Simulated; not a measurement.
**F-CC-F chair monolayer in a perpendicular field**

Aim: how the F-CC-F chair monolayer screens a field along its normal, and what the field does to its bands. A positive field points along +c.

Method: plane-wave DFT, PBE-D3(BJ), built-in PAW.

### Step 1. The starting structure

The cell holds 4 atoms: 2 F and 2 C. Cell: a = 2.508 Å, b = 2.508 Å, c = 37.367 Å, α = 90.0°, β = 90.0°, γ = 120.0°. Vacuum lies along c.

### Step 2. Relaxing the slab

The starting cell is a guess, so the in-plane lattice and the atoms are relaxed first, with the slab cut off from its images along the normal.

File input.yaml:

```yaml
crystal:
  lattice:
    - [2.508, 0.0, 0.0]
    - [-1.254, 2.1719917127, 0.0]
    - [0.0, 0.0, 37.3666666664]
  atoms:
    - { symbol: F, position: [0.6666666667, 0.3333333333, 0.4576271186] }
    - { symbol: C, position: [0.6666666667, 0.3333333333, 0.493220339] }
    - { symbol: C, position: [0.3333333333, 0.6666666667, 0.506779661] }
    - { symbol: F, position: [0.3333333333, 0.6666666667, 0.5423728814] }
  periodic: [true, true, false]
kpoints:
  mp_grid: { grid: [18, 18, 1] }
hamiltonian:
  xc: pbe
  dispersion: d3bj
scf:
  occupations: { method: fermi_dirac, width: 0.05 }
  convergence: { dr2_threshold: 1.0e-09 }
relax:
  f_tol: 0.004
  max_steps: 90
  cell: {}
output:
  write_potential: true
  write_density: true
  volumetric_format: npy
```

Started as:

```console
> dft run input.yaml --threads 2 --pin off --max-ram 3072MiB --backend cpu --events-out ev --progress --plain --runs-dir out
```

Numbers of over 12 decimals in the logs are rounded to 6 here.

Log:

```text
Warning: relax.cell: scf.convergence.dr2_threshold = 1e-9 eV is looser than the 2.30732254333e-10 eV advised for a relaxation that steers and ends on the stress (1e-10 eV for each atom of the cell: 4, times the square of relax.cell.stress_2d_tol = 0.05 N/m over 13.2 Å (the atoms' height at the walk's start and 5 Å past either face), 3.797e-2 GPa, over a crystal's default 0.05). What an SCF threshold leaves in a stress goes as its square root, and in the free energy as the threshold itself, and one threshold admits the most on a small cell: [figures from the program's tests cut] Set scf.convergence.dr2_threshold to 2.30732254333e-10 eV or tighter. [rest of the remark cut]
Engine: dft, aarch64-unknown-linux-gnu
Pseudopotentials: kind: paw
Pseudopotential: F, paw, valence charge 7, recommended cutoff 420 eV (normal), F.paw
Pseudopotential: C, paw, valence charge 4, recommended cutoff 420 eV (normal), C.paw
Functional definition: PBE
  parameter kappa = 0.804
  parameter beta = 0.066725
  exchange = pbe_x(kappa = kappa, mu = beta*pi^2/3)
  correlation = pbe_c(beta = beta)
Crystal: 4 atoms, lattice volume = 203.550 Å³
Basis set: ecut = 420 eV, 3983 PW (Γ), exchange–correlation on 36×36×500 points (8 copies of the dense FFT grid, shifted against one another)
Bands: 15, of which v1, the nominal top of the filled ones, is band 11 counted from 1 (10 counted from 0)
Symmetry: 12 space group operations
Space group: P-3m1 (ITA 164), of the structure as read, at distance tolerance 5.9e-5 Å
k-points: 37 of 324
Non-local potential: F, projectors of the file, l = 0: 2, l = 1: 2, l = 2: 1
Non-local potential: C, projectors of the file, l = 0: 2, l = 1: 2, l = 2: 1
PAW form: soft (Blöchl's): semilocal exchange-correlation on the pseudo side does not see the compensation charge
PAW one-centre angular grid: F, 110 points (default); XC on 64 Gauss nodes
PAW one-centre angular grid: C, 110 points (default); XC on 64 Gauss nodes
Initial density: superposition of atomic densities (neutral atoms: chi_scale 0, normalization atom), corrected by the library's trained network
Initial wavefunctions: pseudopotential atomic-orbital guess
Functional: x = pbe(κ = 0.804, μ = 0.219515), c = pbe(β = 0.066725)
SCF iter   1: F=—  HF=-2116.414217 eV  |F-HF|=—  |Δ(HF+E_count)|=         —  Δρ=3.70e-3  dr2=1.25e-2  ethr=1.77e-3  ⟨swp⟩=11.9  Hψ=5182  notcnv=0
preconditioner: auto → Resta (q_TF=auto, 1.883 Å⁻¹)  ε∞=1.4  [insulator: Δε(μ)=3.285 eV  Ē_g=19.249 eV  σ=0.050 eV  W_gap=1.00  n_scr=22 (ndim 8)  ℏωp=12.2 eV  f_vac=0.836  D(μ)=0.00/eV (n_scr^D=0)  ε∞_Penn≈1.4  vacuum switching on, ρ_ref=2.7e-2 e/Å³]
SCF iter   2: F=—  HF=-2116.412867 eV  |F-HF|=—  |Δ(HF+E_count)|=   1.35e-3  Δρ=1.84e-3  dr2=2.83e-3  ethr=5.68e-5  ⟨swp⟩=4.3  Hψ=1755  notcnv=0  defer=3
SCF iter   3: F=—  HF=-2116.413125 eV  |F-HF|=—  |Δ(HF+E_count)|=   2.58e-4  Δρ=7.13e-4  dr2=5.68e-4  ethr=1.29e-5  ⟨swp⟩=3.2  Hψ=1203  notcnv=0
SCF iter   4: F=—  HF=-2116.413626 eV  |F-HF|=—  |Δ(HF+E_count)|=   5.01e-4  Δρ=6.63e-5  dr2=4.38e-6  ethr=2.58e-6  ⟨swp⟩=5.2  Hψ=1537  notcnv=0
SCF iter   5: F=—  HF=-2116.413588 eV  |F-HF|=—  |Δ(HF+E_count)|=   3.81e-5  Δρ=1.87e-5  dr2=4.29e-7  ethr=1.99e-8  ⟨swp⟩=3.7  Hψ=1731  notcnv=0
SCF iter   6: F=—  HF=-2116.413520 eV  |F-HF|=—  |Δ(HF+E_count)|=   6.79e-5  Δρ=4.76e-6  dr2=2.12e-8  ethr=1.95e-9  ⟨swp⟩=2.7  Hψ=1103  notcnv=0
SCF iter   7: F=-2116.413520 eV  HF=-2116.413520 eV  |F-HF|=2.54e-10  |Δ(HF+E_count)|=   6.98e-8  Δρ=3.99e-7  dr2=1.54e-10  ethr=4.55e-12  ⟨swp⟩=10.3  Hψ=5162  notcnv=0
SCF 1 converged in 7 iterations: F = -2116.413520 eV  dr2 = 1.54e-10
  greatest PAW one-centre occupation: 0.935 electrons in one spin orbital (limit 2), on the F atom at site 3 (counted from 0), in its partial waves of l = 0
relax step   1: F+E_penalty+E_count = -2116.41352003 eV  Δ(F+E_penalty+E_count) = +0.000e0 eV  max|allowed force component| = 1.756e0 eV/Å  Δτ_max = 0.0000 Å  P = +11.178 N/m  Ω = 203.550 Å³  fix = [c, alpha, beta]  reactions: c +0.000 N/m  (7 SCF iters, accepted)
Crystal: 4 atoms, lattice volume = 211.927 Å³
Basis set: ecut = 420 eV, 4247 PW (Γ), exchange–correlation on 36×36×500 points (8 copies of the dense FFT grid, shifted against one another)
Initial density: handed on by an earlier stage of this run
Initial wavefunctions: those handed on with the density
iter 1 solved again at ethr=1.66e-4 eV; its pass at ethr=3.10e-3 eV (dr2=3.66e-2 eV) is discarded
SCF iter   1: F=—  HF=-2116.567640 eV  |F-HF|=—  |Δ(HF+E_count)|=         —  Δρ=5.06e-3  dr2=3.70e-2  ethr=1.66e-4  ⟨swp⟩=3.0  Hψ=4683  notcnv=0  defer=3
preconditioner: auto → Resta (q_TF=auto, 1.870 Å⁻¹)  ε∞=1.4  [insulator: Δε(μ)=3.182 eV  Ē_g=18.772 eV  σ=0.050 eV  W_gap=1.00  n_scr=22 (ndim 8)  ℏωp=12.0 eV  f_vac=0.839  D(μ)=0.00/eV (n_scr^D=0)  ε∞_Penn≈1.4  vacuum switching on, ρ_ref=2.6e-2 e/Å³]
SCF iter   2: F=—  HF=-2116.557206 eV  |F-HF|=—  |Δ(HF+E_count)|=   1.04e-2  Δρ=2.16e-3  dr2=3.75e-3  ethr=1.66e-4  ⟨swp⟩=4.2  Hψ=1250  notcnv=0  defer=3
SCF iter   3: F=—  HF=-2116.557196 eV  |F-HF|=—  |Δ(HF+E_count)|=   9.24e-6  Δρ=9.45e-4  dr2=8.40e-4  ethr=1.70e-5  ⟨swp⟩=2.9  Hψ=1334  notcnv=0
SCF iter   4: F=—  HF=-2116.557098 eV  |F-HF|=—  |Δ(HF+E_count)|=   9.89e-5  Δρ=2.90e-4  dr2=6.76e-5  ethr=3.82e-6  ⟨swp⟩=3.2  Hψ=1189  notcnv=0
SCF iter   5: F=—  HF=-2116.557145 eV  |F-HF|=—  |Δ(HF+E_count)|=   4.73e-5  Δρ=6.14e-5  dr2=2.25e-6  ethr=3.07e-7  ⟨swp⟩=3.1  Hψ=1237  notcnv=0
SCF iter   6: F=—  HF=-2116.557086 eV  |F-HF|=—  |Δ(HF+E_count)|=   5.88e-5  Δρ=7.20e-6  dr2=6.69e-8  ethr=1.02e-8  ⟨swp⟩=3.1  Hψ=1241  notcnv=0
SCF iter   7: F=-2116.557086 eV  HF=-2116.557086 eV  |F-HF|=1.53e-10  |Δ(HF+E_count)|=   4.52e-8  Δρ=7.20e-7  dr2=6.93e-10  ethr=4.55e-12  ⟨swp⟩=10.4  Hψ=5239  notcnv=0
SCF 2 converged in 7 iterations: F = -2116.557086 eV  dr2 = 6.93e-10
  greatest PAW one-centre occupation: 0.934 electrons in one spin orbital (limit 2), on the F atom at site 3 (counted from 0), in its partial waves of l = 0
relax step   2: F+E_penalty+E_count = -2116.55708612 eV  Δ(F+E_penalty+E_count) = -1.436e-1 eV  max|allowed force component| = 8.167e-1 eV/Å  Δτ_max = 0.0160 Å  P = +3.895 N/m  Ω = 211.927 Å³  energy of the carried Pulay correction = -1.066e-2 eV  fix = [c, alpha, beta]  reactions: c +0.000 N/m  (7 SCF iters, accepted)
Crystal: 4 atoms, lattice volume = 216.272 Å³
Basis set: ecut = 420 eV, 4343 PW (Γ), exchange–correlation on 36×36×500 points (8 copies of the dense FFT grid, shifted against one another)
iter 1 solved again at ethr=7.82e-5 eV; its pass at ethr=3.10e-3 eV (dr2=1.72e-2 eV) is discarded
[...]
relax step   4: F+E_penalty+E_count = -2116.58190597 eV  Δ(F+E_penalty+E_count) = +6.113e-4 eV  max|allowed force component| = 2.851e-2 eV/Å  Δτ_max = 0.0027 Å  P = -0.142 N/m  Ω = 217.129 Å³  energy of the carried Pulay correction = -1.706e-2 eV  fix = [c, alpha, beta]  reactions: c -0.000 N/m  (7 SCF iters, accepted)
[...]
relax step   5: F+E_penalty+E_count = -2116.58231315 eV  Δ(F+E_penalty+E_count) = -4.072e-4 eV  max|allowed force component| = 2.495e-2 eV/Å  Δτ_max = 0.0012 Å  P = +0.057 N/m  Ω = 216.839 Å³  energy of the carried Pulay correction = -1.671e-2 eV  fix = [c, alpha, beta]  reactions: c +0.000 N/m  (5 SCF iters, accepted)
[...]
relax step   6: F+E_penalty+E_count = -2116.58223425 eV  Δ(F+E_penalty+E_count) = +7.890e-5 eV  max|allowed force component| = 2.930e-4 eV/Å  Δτ_max = 0.0003 Å  P = +0.001 N/m  Ω = 216.915 Å³  energy of the carried Pulay correction = -1.680e-2 eV  fix = [c, alpha, beta]  reactions: c +0.000 N/m  (5 SCF iters, accepted)
[...]
relax step   7: F+E_penalty+E_count = -2116.60893893 eV  Δ(F+E_penalty+E_count) = -2.670e-2 eV  max|allowed force component| = 6.352e-3 eV/Å  Δτ_max = 0.0000 Å  P = +0.959 N/m  Ω = 216.915 Å³  fix = [c, alpha, beta]  reactions: c +0.000 N/m  stress off target by 9.59e-1 N/m on what of the cell is left free  SCF on the basis re-selected at this cell (its energy is not comparable with the rows above)  (6 SCF iters)
[...]
relax step   8: F+E_penalty+E_count = -2116.60846472 eV  Δ(F+E_penalty+E_count) = +4.742e-4 eV  max|allowed force component| = 9.129e-4 eV/Å  Δτ_max = 0.0001 Å  P = +0.108 N/m  Ω = 218.250 Å³  energy of the carried Pulay correction = -1.658e-3 eV  fix = [c, alpha, beta]  reactions: c +0.000 N/m  (6 SCF iters, accepted)
[...]
relax step   9: F+E_penalty+E_count = -2116.60824959 eV  Δ(F+E_penalty+E_count) = +2.151e-4 eV  max|allowed force component| = 9.280e-4 eV/Å  Δτ_max = 0.0001 Å  P = -0.004 N/m  Ω = 218.430 Å³  energy of the carried Pulay correction = -1.889e-3 eV  fix = [c, alpha, beta]  reactions: c -0.000 N/m  (5 SCF iters, accepted)
iter 1 solved again at ethr=1.97e-7 eV; its pass at ethr=3.10e-3 eV (dr2=4.34e-5 eV) is discarded
SCF iter   1: F=—  HF=-2116.609868 eV  |F-HF|=—  |Δ(HF+E_count)|=         —  Δρ=4.46e-5  dr2=5.44e-7  ethr=1.97e-7  ⟨swp⟩=5.4  Hψ=7344  notcnv=0
preconditioner: auto → Resta (q_TF=auto, 1.861 Å⁻¹)  ε∞=1.4  [insulator: Δε(μ)=3.204 eV  Ē_g=18.343 eV  σ=0.050 eV  W_gap=1.00  n_scr=22 (ndim 8)  ℏωp=11.8 eV  f_vac=0.838  D(μ)=0.00/eV (n_scr^D=0)  ε∞_Penn≈1.4  vacuum switching on, ρ_ref=2.4e-2 e/Å³]
SCF iter   2: F=—  HF=-2116.610077 eV  |F-HF|=—  |Δ(HF+E_count)|=   2.09e-4  Δρ=1.98e-5  dr2=1.40e-7  ethr=2.47e-9  ⟨swp⟩=3.2  Hψ=1273  notcnv=0
SCF iter   3: F=—  HF=-2116.610138 eV  |F-HF|=—  |Δ(HF+E_count)|=   6.10e-5  Δρ=8.35e-6  dr2=4.47e-8  ethr=6.36e-10  ⟨swp⟩=3.4  Hψ=1265  notcnv=0
SCF iter   4: F=—  HF=-2116.610153 eV  |F-HF|=—  |Δ(HF+E_count)|=   1.54e-5  Δρ=1.33e-6  dr2=1.09e-9  ethr=2.03e-10  ⟨swp⟩=3.2  Hψ=1208  notcnv=0
iter 5 met the thresholds in force, and the SCF goes on: an eigenvalue changes by 2.68 meV, over its tolerance of 1.00 meV (output.eigenvalues, Limitations)
SCF iter   5: F=-2116.610155 eV  HF=-2116.610155 eV  |F-HF|=3.87e-8  |Δ(HF+E_count)|=   1.41e-6  Δρ=1.53e-7  dr2=1.03e-11  ethr=4.55e-12  ⟨swp⟩=19.2  Hψ=5291  notcnv=0
SCF iter   6: F=-2116.610155 eV  HF=-2116.610155 eV  |F-HF|=1.01e-10  |Δ(HF+E_count)|=   3.86e-8  Δρ=2.57e-8  dr2=3.05e-13  ethr=1.00e-12  ⟨swp⟩=8.1  Hψ=3471  notcnv=0
SCF 10 converged in 6 iterations: F = -2116.610155 eV  dr2 = 3.05e-13
relax step  10: F+E_penalty+E_count = -2116.61015490 eV  Δ(F+E_penalty+E_count) = -1.905e-3 eV  max|allowed force component| = 1.373e-3 eV/Å  Δτ_max = 0.0000 Å  P = +0.023 N/m  Ω = 218.430 Å³  fix = [c, alpha, beta]  reactions: c +0.000 N/m  stress off target by 2.32e-2 N/m on what of the cell is left free  SCF on the basis re-selected at this cell (its energy is not comparable with the rows above)  (6 SCF iters)
basis re-selected at this cell: Δ(F+E_penalty+E_count) = -1.905e-3 eV, ΔP = +0.027 N/m vs the last step (what re-selecting the basis moved, of the pressure what is left beyond the Pulay correction that the steps carried, after the strain that the cell walked since its last selection, with what the two solves' SCF thresholds leave and, on support functions, any second-order correction that the steps lacked; it is no m [...]
WARN: The output density's exchange-correlation potential varies sharply where the density is thin. Do not read a vacuum level from v_tot or v_xc, or from such a field of the output density. On a cell that repeats whose density bears no net charge and no dipole along the vacuum's axis use v_es (v_loc + v_h of the components); under efield.dipole_correction with no amplitude use v_es + v_field, which holds any externa [...]
SCF converged after 6 iterations
an eigenvalue changed by more than its tolerance at an iteration that met the thresholds in force, so the SCF went on 1 time: the last check found none over its tolerance
Free energy (F): -2116.610155 eV
Harris-Foulkes:  -2116.610155 eV  (|F-HF|=1.01e-10)
Internal energy: -2116.610155 eV  (E = F + TS)
E sigma→0 (E₀):  -2116.610155 eV
Fermi energy:    -6.065523 eV
--- Per-component energies (eV) ---
  E_band       = -382.202071
  E_kinetic    = 591.489070
  E_local      = -59562.117065  (includes V_loc(G=0)·N_el)
  E_nonlocal   = 199.519363
  E_hartree    = 29427.539310
  E_xc         = -254.074562
  E_vxc        = -321.672809  (∫ρ·V_xc dr)
  E_paw        = -598.728885  (= ΣΔE_a)
  E_vpaw       = -144.503380  (= ΣTr[D̂ρ^β])
  E_aug_tail   = 0.004120  (compensation charges beyond the density's cutoff)
  E_ewald      = 28080.054974
  E_disp       = -0.296480  (pairwise vdW)
  E_smearing   = -0.000000  (= −TS)
  E_closure    = -0.000000  (closes the sum)
  Σ components = -2116.610155   (vs F -2116.610155, Δ=0.00e0)
--- Forces (eV/Å), atoms counted from 1 ---
  atom   1  F      0.00000000    -0.00000000    -0.00046266
  atom   2  C     -0.00000000     0.00000000    -0.00137257
  atom   3  C      0.00000000    -0.00000000     0.00137257
  atom   4  F      0.00000000     0.00000000     0.00046266
  max |Σ_I F_I| component: 4.16e-17 eV/Å
--- 2D stress c σ (N/m, compression-positive) ---
        0.023158      -0.000000      -0.000000
        0.000000       0.023158      -0.000000
       -0.000000      -0.000000       0.000000
  P = ½ c Tr σ = 0.0232 N/m
--- Band table (eV; the first three rows and the last of 37) ---
  k-point 0: bands = [... 7 lower, -10.7984, -10.7984, -7.6941, -7.6941, -4.4907, -0.2932, -0.2912, -0.2912]
  k-point 1: bands = [... 7 lower, -10.8534, -10.8096, -7.9142, -7.7716, -4.3122, -0.2995, -0.1693, -0.0818]
  k-point 2: bands = [... 7 lower, -11.0119, -10.8442, -8.4536, -7.9705, -3.8979, -0.2454 (-0.2453°), 0.0873, 0.2486]
  k-point 36: bands = [... 7 lower, -12.7347, -11.3634, -11.3634, -10.6951, 1.2578, 1.2578, 3.2844, 4.8211]
  ° read free of the cell's end (the report's vacuum.weakly_bound_levels)
--- Relaxed structure (8 steps of the walk, 8 accepted, 2 SCFs on fresh bases) ---
  F+E_penalty+E_count = -2116.61015490 eV   max|allowed force component| = 1.373e-3 eV/Å   (the final SCF, on the basis selected at the relaxed cell)
  cell:  # Å, volume = 218.4303 Å³
    - [2.598059, 0.0, 0]
    - [-1.299029, 2.249985, 0]
    - [0, 0, 37.3666666664]
  atoms:
    - { symbol: F, position: [0.666667, 0.333333, 0.456711] }
    - { symbol: C, position: [0.666667, 0.333333, 0.493414] }
    - { symbol: C, position: [0.333333, 0.666667, 0.506586] }
    - { symbol: F, position: [0.333333, 0.666667, 0.543289] }
```

It took 58 s on 2 threads of Arm Neoverse N1, shared host; peak memory 0.49 GiB.

The steps of the relaxation:

```csv
step,energy less that of the first step (eV),largest force component (eV/Å),volume (Å³)
1,0.0000,1.7563,203.55
2,-0.1436,0.8167,211.93
3,-0.1690,0.1275,216.27
4,-0.1684,0.0285,217.13
5,-0.1688,0.0250,216.84
6,-0.1687,0.0003,216.91
7*,-0.1954,0.0064,216.91
8,-0.1949,0.0009,218.25
9,-0.1947,0.0009,218.43
10*,-0.1966,0.0014,218.43
```

Relaxation steps marked * repeat the geometry before them on a plane-wave basis chosen anew for their cell, so energy and pressure can jump there.

The run keeps the 12 symmetry operations that it works with, so distortions that break them were not tested.

```csv
cell as run,before,after,change
a (Å),2.508,2.598,+3.6 %
b (Å),2.508,2.598,+3.6 %
```

The atoms that moved most (Å, along periodic axes as changes of fractional coordinates times the final cell, across vacuum about the mean position):

```csv
atom,dx,dy,dz,length
F4,0.000,0.000,0.034,0.034
F1,0.000,0.000,-0.034,0.034
C3,0.000,0.000,-0.007,0.007
C2,0.000,0.000,0.007,0.007
```

Final coordinates:

```cif
data_structure
_symmetry_space_group_name_H-M 'P 1'
_symmetry_Int_Tables_number 1
_cell_length_a 2.5981
_cell_length_b 2.5981
_cell_length_c 37.3667
_cell_angle_alpha 90.000
_cell_angle_beta 90.000
_cell_angle_gamma 120.000
_cell_volume 218.43
loop_
_atom_site_label
_atom_site_type_symbol
_atom_site_fract_x
_atom_site_fract_y
_atom_site_fract_z
_atom_site_occupancy
F1 F 0.66667 0.33333 0.45671 1
C2 C 0.66667 0.33333 0.49341 1
C3 C 0.33333 0.66667 0.50659 1
F4 F 0.33333 0.66667 0.54329 1
```

Numbers from this step:

- gap on the k-mesh: 3.203 eV

The lattice constant a goes from 2.508 to 2.598 Å.

(Continued in part 2 of 2.)

[Logs are printed without paths, hosts, clocks, repeated set-up lines and the standing remarks that a program may print on its own settings, such as how far it seeks lower states.]

[Hosts, paths, dates, database ids (printed as entryN), source tags and the programs' standing remarks are cut or masked in the printed files.]

[Maps of the electrostatic potential energy from the program leave out the sawtooth potential of an applied field or a dipole correction, so their vacuum need not be flat; planar profiles and work functions include it.]
